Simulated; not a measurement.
Entries from a set of simulations; values are calculated unless marked as measured.

## Random alloy of the zinc-blende GaP-GaAs line, x = 0.625 (64 atoms): geometry optimisation

The cell holds 64 atoms: 32 Ga, 12 P and 20 As. Its edges and angles: a = 11.318 Å, b = 11.316 Å, c = 11.318 Å, α = 90.0°, β = 90.0°, γ = 90.0°. It derives from GaP (zinc-blende GaP-GaAs) and GaAs, repeated 2×2×2. zinc-blende GaP-GaAs: 64 atoms, 20 of 32 P sites given to As at random, cell and internal coordinates interpolated linearly between the end members (Vegard's rule), displaced by a Gaussian of 0.02 Å. Lattice constants are starting values near those of PBE; then relaxed.

| Quantity | Value |
| --- | --- |
| method | Kohn-Sham DFT, PBE, PAW (set soft_2), plane waves (and 3 further levels or steps) |
| program | unnamed code |
| settings of one run | cutoff 420 eV, 1×1×1 k-mesh, Fermi-Dirac occupations, smearing width 0.025 eV, threads 4, repeats 1×1×1, PAW set soft 2 |
| cost | 7 runs, 22 min in all on 4 threads of Intel Xeon Platinum 8259CL at 2.50GHz (Skylake/Cascade Lake), shared host (the runs of this entry) |
| notes | One k-point samples the zone, so gaps and level spacings can miss the band edges. Between filled and empty levels lie 0.611 eV (at Γ alone); a semilocal functional tends to put such gaps too low. The host structure and its lattice constant were typed by rule, without a check against the phase diagram. Only the Γ point is sampled in the main run, in a cell whose shortest periodic width is 11 Å. |
| energy change in the relaxation | -14.62 meV/atom |
| r.m.s. displacement | 0.059 Å |
| largest displacement | 0.106 Å |
| free energy per atom | -3551.0278 eV/atom |
| density | 4.698 g/cm³ |
| pressure | -0.02052 GPa |
| r.m.s. force component | 0.0048 eV/Å |
| spacing of highest filled and lowest empty level | 0.6108 eV |
| wall time of the 7 DFT runs | 22 min |

Relaxation lowers the energy by 14.6 meV/atom and moves atoms by 0.059 Å r.m.s.; the r.m.s. force component goes from 0.34 to 0.0048 eV/Å. Displacements are taken in the final cell, so they leave out its strain. By the final cutoffs no bond was broken or made. The cell shrank by 0.1 % in volume.

[Hosts, paths, dates, database ids (printed as entryN), source tags and the programs' standing remarks are cut or masked in the printed files.]
